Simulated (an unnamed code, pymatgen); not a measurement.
# From a powder pattern to the unit cell

Radiation: neutrons of λ = 1 Å (absorption by B left out). One phase. Its formula is B4MoPt2. Its calculated density is 12.75 g/cm³.

The pattern is calculated, not measured: kinematic powder neutron diffraction, constant wavelength, bound coherent scattering lengths of natural elements, Lorentz factor 1/(sin² θ cos θ), nuclear scattering alone (pymatgen; no thermal factor). Listed are lines of intensity 1 or more between 2° and 45°.

```csv
2θ (°),d (Å),I
17.774,3.2365,1.2
18.607,3.0928,1.2
21.812,2.6427,2.3
22.503,2.5626,12.4
25.046,2.3060,10.4
26.615,2.1722,100.0
26.798,2.1576,6.9
28.276,2.0470,64.0
28.821,2.0091,5.5
30.881,1.8780,20.6
34.812,1.6715,40.0
35.996,1.6182,3.2
36.436,1.5993,41.6
36.597,1.5925,36.5
37.006,1.5755,23.9
41.850,1.4000,7.8
43.008,1.3640,1.3
44.354,1.3246,2.0
44.469,1.3214,5.4
44.471,1.3213,1.1
44.842,1.3109,12.2
```

Q: What are the crystal system, the lattice parameters and the possible space groups?

The lines index on orthorhombic axes, where 1/d² = h²/a² + k²/b² + l²/c². Least squares over the listed lines gives 1/a² = 0.098576, 1/b² = 0.089484 and 1/c² = 0.005967 Å⁻².

| 2θ (°) | 1/d² obs | hkl | 1/d² calc |
| --- | --- | --- | --- |
| 17.774 | 0.09546 | 004 | 0.09547 |
| 18.607 | 0.10454 | 101 | 0.10454 |
| 21.812 | 0.14318 | 013 | 0.14319 |
| 22.503 | 0.15228 | 103 | 0.15228 |
| 25.046 | 0.18806 | 110 | 0.18806 |
| 26.615 | 0.21193 | 112 | 0.21193 |
| 26.798 | 0.21480 | 006 | 0.21480 |
| 28.276 | 0.23865 | 015 | 0.23865 |
| 28.821 | 0.24774 | 105 | 0.24775 |
| 30.881 | 0.28353 | 114 | 0.28353 |
| 34.812 | 0.35794 | 020 | 0.35794 |
| 35.996 | 0.38188 | 008 | 0.38187 |
| 36.436 | 0.39096 | 107 | 0.39095 |
| 36.597 | 0.39430 | 200 | 0.39430 |
| 37.006 | 0.40286 | 116 | 0.40286 |
| 41.850 | 0.51021 | 123 | 0.51021 |
| 43.008 | 0.53748 | 213 | 0.53749 |
| 44.354 | 0.56993 | 118 | 0.56993 |
| 44.469 | 0.57274 | 026 | 0.57274 |
| 44.471 | 0.57279 | 019 | 0.57279 |
| 44.842 | 0.58189 | 109 | 0.58188 |

Cell: a = 3.1850 Å, b = 3.3429 Å, c = 12.9458 Å; volume 137.8 Å³. The axes may be named in another order, which changes the symbols below.

All indices obey h+k+l=2n, so the lattice is body-centred (I). The space group sets no further condition on zones or rows. Absences alone leave I222, I2_12_12_1, I2mm, Im2m, Imm2 and Immm; intensities must choose among them.

Z = ρV/(1.6605 M) = 12.75 × 137.8/(1.6605 × 529.35) = 2.00, so Z = 2.

Structure used (B4MoPt2, Immm (no. 71)):

```csv
site,atom,x,y,z
4i,Pt,0,0,0.8114
2b,Mo,1/2,0,0
4j,B,1/2,0,0.5673
4i,B,0,0,0.6359
```

The structure is made up (other elements in a known structure type) and was relaxed with DFT (r2SCAN) in that symmetry; it need not be stable.

Measured cost of the runs behind these results (B4MoPt2), all on 4 threads of Arm Neoverse V2, shared host:

| program | run | level | atoms | k-mesh | cutoff | wall time |
| --- | --- | --- | --- | --- | --- | --- |
| pymatgen | neutron powder pattern | – | – | – | – | 1.1 s |
| unnamed code | cell relaxation | r2SCAN | 7 | 12×12×12 | 500 eV | 2.2 min |

[Logs are printed without paths, hosts, clocks, repeated set-up lines and the standing remarks that a program may print on its own settings, such as how far it seeks lower states.]

[A formula made up here can match a known compound.]
